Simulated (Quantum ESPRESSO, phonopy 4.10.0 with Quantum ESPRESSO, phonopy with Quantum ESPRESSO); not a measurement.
**C, 3 layers: zone-centre modes from displaced atoms**

Is this structure of C, 3 layers stable at the zone centre?

Method: DFT PBEsol+D3(BJ), plane waves, GBRV ultrasoft pseudopotentials (first level), in Quantum ESPRESSO 7.5.

### 1. Starting point

The cell holds 6 atoms: 6 C. Cell: a = 2.460 Å, b = 2.460 Å, c = 21.700 Å, α = 90.0°, β = 90.0°, γ = 120.0°. Vacuum lies along c.

Structure file:

```
CELL_PARAMETERS angstrom
1.23000 -2.13042 0.00000
1.23000 2.13042 0.00000
0.00000 0.00000 21.70000
ATOMIC_POSITIONS crystal
C 0.00000 0.00000 0.34562
C 0.33333 0.66667 0.34562
C 0.00000 0.00000 0.50000
C 0.66667 0.33333 0.50000
C 0.00000 0.00000 0.65438
C 0.33333 0.66667 0.65438
```

### 2. The level's own cell, Quantum ESPRESSO PBEsol+D3(BJ)

A level has its own equilibrium cell, which is sought here; levels that aren't relaxed below take the first one's cell. Plane waves with GBRV ultrasoft potentials: the basis doesn't move with the atoms and converges with the cutoff.

Contents of relax.py:

```python
import os
import numpy as np
from ase.io import read, write
from ase.calculators.espresso import Espresso, EspressoProfile
from ase.constraints import FixSymmetry
from ase.optimize import BFGS
from ase.filters import FrechetCellFilter

def calculator(label):
    return Espresso(profile=EspressoProfile(command='mpirun -n 8 pw.x -nk 8', pseudo_dir=os.path.abspath('pseudo')), directory=label,
                    pseudopotentials={'C': 'C.upf'}, kpts=(12, 12, 1),
                    input_data=dict(ecutwfc=61.0, ecutrho=366.0, occupations='smearing', smearing='fd', degauss=0.00735, conv_thr=1e-10,
                                    mixing_beta=0.7, electron_maxstep=200, tprnfor=True, tstress=True, vdw_corr='dft-d3', dftd3_version=4))

atoms = read('POSCAR')
atoms.set_constraint(FixSymmetry(atoms, symprec=1e-3))
atoms.calc = calculator('relax')
opt = BFGS(FrechetCellFilter(atoms, mask=[1, 1, 0, 0, 0, 1]), trajectory='relax.traj')
if not opt.run(fmax=0.002, steps=80):
    raise RuntimeError('relaxation not converged')
print('cell', atoms.cell.cellpar().round(4), 'volume per atom', round(atoms.get_volume() / len(atoms), 4))
```

Contents of POSCAR:

```
C 
 1.0000000000000000
     1.2300000000000000   -2.1304224933097191    0.0000000000000000
     1.2300000000000000    2.1304224933097191    0.0000000000000000
     0.0000000000000000    0.0000000000000000   21.6999999999999993
 C  
   6
Direct
 -0.0000000000000000  0.0000000000000000  0.3456221198156682
  0.3333333333333333  0.6666666666666666  0.3456221198156682
 -0.0000000000000000  0.0000000000000000  0.5000000000000000
  0.6666666666666667  0.3333333333333334  0.5000000000000000
 -0.0000000000000000  0.0000000000000000  0.6543778801843317
  0.3333333333333333  0.6666666666666666  0.6543778801843317
```

The run is started by

```
python relax.py
```

The log of the run:

```text
[banners, grids, parts of the stress and lines that vanish by symmetry left out]
[clock times left out]
Step          Energy          fmax
BFGS:    0     -937.266910        0.030908
BFGS:    1     -937.266938        0.025683
BFGS:    2     -937.266980        0.011063
BFGS:    3     -937.266983        0.008670
[...]
BFGS:   11     -937.267120        0.004334
BFGS:   12     -937.267121        0.000205
cell [  2.4589   2.4589  21.7     90.      90.     120.    ] volume per atom 18.9376
```

It took 1.7 min on 8 MPI ranks of Arm Neoverse V2, shared host.

The steps of the relaxation:

```
step  energy less that of the first step (eV)  largest force (eV/Å)  volume (Å³)
   1                                   0.0000                0.0134       113.73
   2                                   0.0000                0.0085       113.71
   3                                  -0.0001                0.0111       113.64
   4                                  -0.0001                0.0087       113.63
   5                                  -0.0001                0.0037       113.62
   6                                  -0.0001                0.0048       113.62
   7                                  -0.0001                0.0105       113.62
   8                                  -0.0001                0.0161       113.62
   9                                  -0.0001                0.0229       113.62
  10                                  -0.0002                0.0239       113.62
  11                                  -0.0002                0.0145       113.62
  12                                  -0.0002                0.0043       113.62
  13                                  -0.0002                0.0002       113.63
```

```
cell as run  before  after  change
      a (Å)   2.460  2.459  -0.0 %
      b (Å)   2.460  2.459  -0.0 %
```

The atoms that moved most (Å, along periodic axes as changes of fractional coordinates times the final cell, across vacuum about the mean position):

```
atom     dx     dy      dz  length
  C1  0.000  0.000   0.022   0.022
  C5  0.000  0.000  -0.022   0.022
  C2  0.000  0.000   0.021   0.021
  C6  0.000  0.000  -0.021   0.021
```

Final coordinates:

```
CELL_PARAMETERS angstrom
1.22946 -2.12948 0.00000
1.22946 2.12948 0.00000
0.00000 0.00000 21.70000
ATOMIC_POSITIONS crystal
C 0.00000 0.00000 0.34662
C 0.33333 0.66667 0.34659
C 0.00000 0.00000 0.50000
C 0.66667 0.33333 0.50000
C 0.00000 0.00000 0.65338
C 0.33333 0.66667 0.65341
```

Numbers from this step:

| Quantity | Value |
| --- | --- |
| area per atom | 0.873 Å² |

The cutoff is raised for this step, since the stress converges more slowly than the forces and a low one would shrink the cell.

### 3. Displaced cells, Quantum ESPRESSO PBEsol+D3(BJ) (own cell)

At the zone centre all cells move alike, so single atoms of the unit cell are moved, by 0.02 Å along the few directions that symmetry leaves unlike.

Contents of forces.py:

```python
import os
import numpy as np
from ase.io import read, write
from ase.calculators.espresso import Espresso, EspressoProfile
from glob import glob

def calculator(label):
    return Espresso(profile=EspressoProfile(command='mpirun -n 8 pw.x -nk 8', pseudo_dir=os.path.abspath('pseudo')), directory=label,
                    pseudopotentials={'C': 'C.upf'}, kpts=(12, 12, 1),
                    input_data=dict(ecutwfc=45.0, ecutrho=270.0, occupations='smearing', smearing='fd', degauss=0.00735, conv_thr=1e-10,
                                    mixing_beta=0.7, electron_maxstep=200, tprnfor=True, tstress=False, vdw_corr='dft-d3', dftd3_version=4))

forces = []
for name in sorted(glob('POSCAR-*')):
    atoms = read(name, format='vasp')
    atoms.calc = calculator(name.replace('POSCAR', 'disp'))
    forces.append(atoms.get_forces())
    print(name, 'energy', round(atoms.get_potential_energy(), 6), 'eV  largest force', round(float(abs(forces[-1]).max()), 5), 'eV/A', flush=True)
np.save('forces.npy', np.array(forces))
```

Contents of POSCAR:

```
C 
 1.0000000000000000
     1.2294559333519894   -2.1294801422326612    0.0000000000000000
     1.2294559333519894    2.1294801422326612    0.0000000000000000
     0.0000000000000000    0.0000000000000000   21.6999999999999993
 C  
   6
Direct
 -0.0000000000000000  0.0000000000000000  0.3466231000000000
  0.3333333333333333  0.6666666666666666  0.3465945000000000
 -0.0000000000000000  0.0000000000000000  0.5000000000000000
  0.6666666666666666  0.3333333333333333  0.5000000000000000
 -0.0000000000000000  0.0000000000000000  0.6533769000000000
  0.3333333333333333  0.6666666666666666  0.6534055000000000
```

Contents of displace.py:

```python
import phonopy
from phonopy.interface.calculator import read_crystal_structure, write_supercells_with_displacements

cell, info = read_crystal_structure('POSCAR', interface_mode='vasp')
ph = phonopy.Phonopy(cell, supercell_matrix=[1, 1, 1], primitive_matrix='P')
ph.generate_displacements(distance=0.02, is_diagonal=False)
write_supercells_with_displacements('vasp', ph.supercell, ph.supercells_with_displacements)
ph.save('phonopy_disp.yaml')
print(len(ph.supercells_with_displacements), 'displaced supercells of', len(ph.supercell), 'atoms')
```

The run is started by

```
python displace.py
python forces.py
```

The log of the run:

```text
[banners, grids, parts of the stress and lines that vanish by symmetry left out]
POSCAR-001 energy -937.245761 eV  largest force 0.93382 eV/A
POSCAR-002 energy -937.252973 eV  largest force 0.3389 eV/A
[...]
POSCAR-009 energy -937.245405 eV  largest force 0.96355 eV/A
POSCAR-010 energy -937.252961 eV  largest force 0.33991 eV/A
```

Run time: 59 s. Hardware: 8 MPI ranks.

The largest force components lie between 0.34 and 0.96 eV/Å. The forces are taken at 45 Ry, well under the cutoff of the relaxation, so they carry a larger basis error.

### 4. Force constants by phonopy, Quantum ESPRESSO PBEsol+D3(BJ) (own cell)

Forces over shifts give the constants, symmetry fills in the rest, and the drift of the forces is removed so that the acoustic modes vanish at Γ.

Contents of phonons.py:

```python
import numpy as np
import phonopy

ph = phonopy.load('phonopy_disp.yaml', produce_fc=False, is_nac=False)
f = np.load('forces.npy')
ph.forces = f - f.mean(axis=1, keepdims=True)
ph.produce_force_constants()
ph.symmetrize_force_constants()
ph.run_qpoints([[0, 0, 0]])
print('THz', np.round(ph.qpoints.frequencies[0], 3))
ph.set_irreps([0, 0, 0], degeneracy_tolerance=0.05)
ph.show_irreps()
```

The run is started by

```
python phonons.py
```

The log of the run:

```text
THz [-0.     0.     0.     0.527  0.527  0.965  0.965  1.817  3.066 26.095
 26.238 26.255 46.507 46.507 46.513 46.513 47.227 47.227]

-------------------------------
  Irreducible representations
-------------------------------
q-point: [0. 0. 0.]
Point group: -6m2
Point group at q-point: -6m2

Original rotation matrices:

     1         2         3         4         5         6
 --------  --------  --------  --------  --------  --------
  1  0  0  -1  1  0   0 -1  0   1  0  0  -1  1  0   0 -1  0
  0  1  0  -1  0  0   1 -1  0   0  1  0  -1  0  0   1 -1  0
  0  0  1   0  0 -1   0  0  1   0  0 -1   0  0  1   0  0 -1

     7         8         9        10        11        12
 --------  --------  --------  --------  --------  --------
  0 -1  0   1  0  0  -1  1  0   0 -1  0   1  0  0  -1  1  0
 -1  0  0   1 -1  0   0  1  0  -1  0  0   1 -1  0   0  1  0
  0  0 -1   0  0  1   0  0 -1   0  0  1   0  0 -1   0  0  1

Transformation matrix:

 1.000 -0.000  0.000
-0.000  1.000  0.000
 0.000  0.000  1.000

Rotation matrices after transformation matrix:

     E        S3        C3        sgh       C3        S3
 --------  --------  --------  --------  --------  --------
  1  0  0  -1  1  0   0 -1  0   1  0  0  -1  1  0   0 -1  0
  0  1  0  -1  0  0   1 -1  0   0  1  0  -1  0  0   1 -1  0
  0  0  1   0  0 -1   0  0  1   0  0 -1   0  0  1   0  0 -1

    C'2       sgv       C'2       sgv       C'2       sgv
 --------  --------  --------  --------  --------  --------
  0 -1  0   1  0  0  -1  1  0   0 -1  0   1  0  0  -1  1  0
 -1  0  0   1 -1  0   0  1  0  -1  0  0   1 -1  0   0  1  0
  0  0 -1   0  0  1   0  0 -1   0  0  1   0  0 -1   0  0  1

Character table:

  1 (  -0.000): Not found. Try adjusting tolerance value in IRREPS.
    ( 3,   0.0) ( 2, 180.0) ( 0,   0.0) ( 1,   0.0) ( 0,   0.0) ( 2, 180.0)
    ( 1, 180.0) ( 1,   0.0) ( 1, 180.0) ( 1,   0.0) ( 1, 180.0) ( 1,   0.0)

  4 (   0.527): E''
    ( 2,   0.0) ( 1,   0.0) ( 1, 180.0) ( 2, 180.0) ( 1, 180.0) ( 1,   0.0)
    ( 0,   0.0) ( 0,   0.0) ( 0,   0.0) ( 0,   0.0) ( 0,   0.0) ( 0,   0.0)

  6 (   0.965): E'
    ( 2,   0.0) ( 1, 180.0) ( 1, 180.0) ( 2,   0.0) ( 1, 180.0) ( 1, 180.0)
    ( 0,   0.0) ( 0,   0.0) ( 0,   0.0) ( 0,   0.0) ( 0,   0.0) ( 0,   0.0)

  8 (   1.817): A1'
    ( 1,   0.0) ( 1,   0.0) ( 1,   0.0) ( 1,   0.0) ( 1,   0.0) ( 1,   0.0)
    ( 1,   0.0) ( 1,   0.0) ( 1,   0.0) ( 1,   0.0) ( 1,   0.0) ( 1,   0.0)

  9 (   3.066): A2''
    ( 1,   0.0) ( 1, 180.0) ( 1,   0.0) ( 1, 180.0) ( 1,   0.0) ( 1, 180.0)
    ( 1, 180.0) ( 1,   0.0) ( 1, 180.0) ( 1,   0.0) ( 1, 180.0) ( 1,   0.0)

 10 (  26.095): A2''
    ( 1,   0.0) ( 1, 180.0) ( 1,   0.0) ( 1, 180.0) ( 1,   0.0) ( 1, 180.0)
    ( 1, 180.0) ( 1,   0.0) ( 1, 180.0) ( 1,   0.0) ( 1, 180.0) ( 1,   0.0)

 11 (  26.238): Not found. Try adjusting tolerance value in IRREPS.
    ( 2,   0.0) ( 0,   0.0) ( 2,   0.0) ( 0,   0.0) ( 2,   0.0) ( 0,   0.0)
    ( 0,   0.0) ( 2,   0.0) ( 0,   0.0) ( 2,   0.0) ( 0,   0.0) ( 2,   0.0)

 13 (  46.507): Not found. Try adjusting tolerance value in IRREPS.
    ( 4,   0.0) ( 0,   0.0) ( 2, 180.0) ( 0,   0.0) ( 2, 180.0) ( 0,   0.0)
    ( 0,   0.0) ( 0,   0.0) ( 0,   0.0) ( 0,   0.0) ( 0,   0.0) ( 0,   0.0)

 17 (  47.227): E'
    ( 2,   0.0) ( 1, 180.0) ( 1, 180.0) ( 2,   0.0) ( 1, 180.0) ( 1, 180.0)
    ( 0,   0.0) ( 0,   0.0) ( 0,   0.0) ( 0,   0.0) ( 0,   0.0) ( 0,   0.0)
```

Numbers from this step:

| Property | Result |
| --- | --- |
| highest optical zone-centre mode (no LO-TO term) | 1575 cm⁻¹ |
| lowest optical zone-centre mode | 17.58 cm⁻¹ |

No LO-TO term; unit eigenvectors of the mass-weighted matrix. Modes at Γ:

```
mode  frequency (cm⁻¹)
   1               0.0
   2               0.0
   3               0.0
   4              17.6
   5              17.6
   6              32.2
   7              32.2
   8              60.6
   9             102.3
  10             870.5
  11             875.2
  12             875.8
  13            1551.3
  14            1551.3
  15            1551.5
  16            1551.5
  17            1575.3
  18            1575.3
```

Displacements in mode 5 (17.6 cm⁻¹), the largest set to 1:
```
C1   1.00  0.50  0.00
C2   1.00  0.50  0.00
C3   0.00  0.00  0.00
C4   0.00  0.00  0.00
C5  -1.00 -0.50  0.00
C6  -1.00 -0.50  0.00
```

Displacements in mode 9 (102.3 cm⁻¹), the largest set to 1:
```
C1   0.00  0.00 -0.50
C2   0.00  0.00 -0.50
C3   0.00  0.00  1.00
C4   0.00  0.00  0.99
C5   0.00  0.00 -0.50
C6   0.00  0.00 -0.50
```

The lowest optical mode at Γ lies at 18 cm⁻¹. The 6 lowest optical modes, in which whole layers slide or breathe, lie at 18, 32, 61 and 102 cm⁻¹.

### 5. Relaxing the cell, Quantum ESPRESSO PBE+D3(BJ)

A level has its own equilibrium cell, which is sought here; levels that aren't relaxed below take the first one's cell. Plane waves with GBRV ultrasoft potentials: the basis doesn't move with the atoms and converges with the cutoff.

The potential files change with the level, under the same file names as before.

This step: DFT PBE+D3(BJ), plane waves, GBRV ultrasoft pseudopotentials (Quantum ESPRESSO 7.5).

relax.py is that of step 2.

POSCAR is that of step 3.

The run is started by

```
python relax.py
```

The log of the run:

```text
[banners, grids, parts of the stress and lines that vanish by symmetry left out]
[clock times left out]
Step          Energy          fmax
BFGS:    0     -938.740597        0.180137
BFGS:    1     -938.741470        0.149158
BFGS:    2     -938.743478        0.012527
BFGS:    3     -938.743487        0.012480
[...]
BFGS:    8     -938.745222        0.006782
BFGS:    9     -938.745225        0.000752
cell [  2.4652   2.4652  21.7     90.      90.     120.    ] volume per atom 19.0347
```

Run time: 74 s. Hardware: 8 MPI ranks; 9.7 min of CPU time.

Relaxation path:

```
step  energy less that of the first step (eV)  largest force (eV/Å)  volume (Å³)
   1                                   0.0000                0.0126       113.63
   2                                  -0.0009                0.0126       113.72
   3                                  -0.0029                0.0125       114.20
   4                                  -0.0029                0.0125       114.20
   5                                  -0.0032                0.0112       114.31
   6                                  -0.0036                0.0091       114.37
   7                                  -0.0042                0.0050       114.38
   8                                  -0.0046                0.0015       114.30
   9                                  -0.0046                0.0007       114.23
  10                                  -0.0046                0.0003       114.21
```

```
cell as run  before  after  change
      a (Å)   2.459  2.465  +0.3 %
      b (Å)   2.459  2.465  +0.3 %
```

The atoms that moved most (Å, along periodic axes as changes of fractional coordinates times the final cell, across vacuum about the mean position):

```
atom     dx     dy      dz  length
  C1  0.000  0.000  -0.076   0.076
  C5  0.000  0.000   0.076   0.076
  C6  0.000  0.000   0.076   0.076
  C2  0.000  0.000  -0.076   0.076
```

Final coordinates:

```xyz
6
Lattice="1.2326 -2.1349 0.0000 1.2326 2.1349 0.0000 0.0000 0.0000 21.7000" Properties=species:S:1:pos:R:3
C     0.0000    0.0000    7.4459
C     1.2326    0.7116    7.4454
C     0.0000    0.0000   10.8500
C     1.2326   -0.7116   10.8500
C     0.0000    0.0000   14.2541
C     1.2326    0.7116   14.2546
```

Numbers from this step:

```yaml
area_per_atom: 0.877 Å²
```

The cutoff is raised for this step, since the stress converges more slowly than the forces and a low one would shrink the cell.

### 6. Displaced cells, Quantum ESPRESSO PBE+D3(BJ) (own cell)

forces.py is that of step 3.

Contents of POSCAR:

```
C 
 1.0000000000000000
     1.2326032092456924   -2.1349313839859914    0.0000000000000000
     1.2326032092456924    2.1349313839859914    0.0000000000000000
     0.0000000000000000    0.0000000000000000   21.6999999999999993
 C  
   6
Direct
 -0.0000000000000000  0.0000000000000000  0.3431273000000000
  0.3333333333333333  0.6666666666666666  0.3431038000000000
 -0.0000000000000000  0.0000000000000000  0.5000000000000000
  0.6666666666666666  0.3333333333333334  0.5000000000000000
 -0.0000000000000000  0.0000000000000000  0.6568727000000000
  0.3333333333333333  0.6666666666666666  0.6568962000000000
```

displace.py is that of step 3.

The run is started by

```
python displace.py
python forces.py
```

The log of the run:

```text
[banners, grids, parts of the stress and lines that vanish by symmetry left out]
POSCAR-001 energy -938.724598 eV  largest force 0.9086 eV/A
POSCAR-002 energy -938.731541 eV  largest force 0.33742 eV/A
[...]
POSCAR-009 energy -938.724284 eV  largest force 0.93448 eV/A
POSCAR-010 energy -938.731517 eV  largest force 0.33948 eV/A
```

Elapsed: 61 s, on 8 MPI ranks.

The largest force components lie between 0.34 and 0.93 eV/Å. The forces are taken at 45 Ry, well under the cutoff of the relaxation, so they carry a larger basis error.

[end of part 1 of 3]

[Host names and launcher messages were left out of these logs when they were recorded.]

[Logs are printed without paths, hosts, clocks, repeated set-up lines and the standing remarks that a program may print on its own settings, such as how far it seeks lower states.]

[Hosts, paths, dates, database ids (printed as entryN), source tags and the programs' standing remarks are cut or masked in the printed files.]
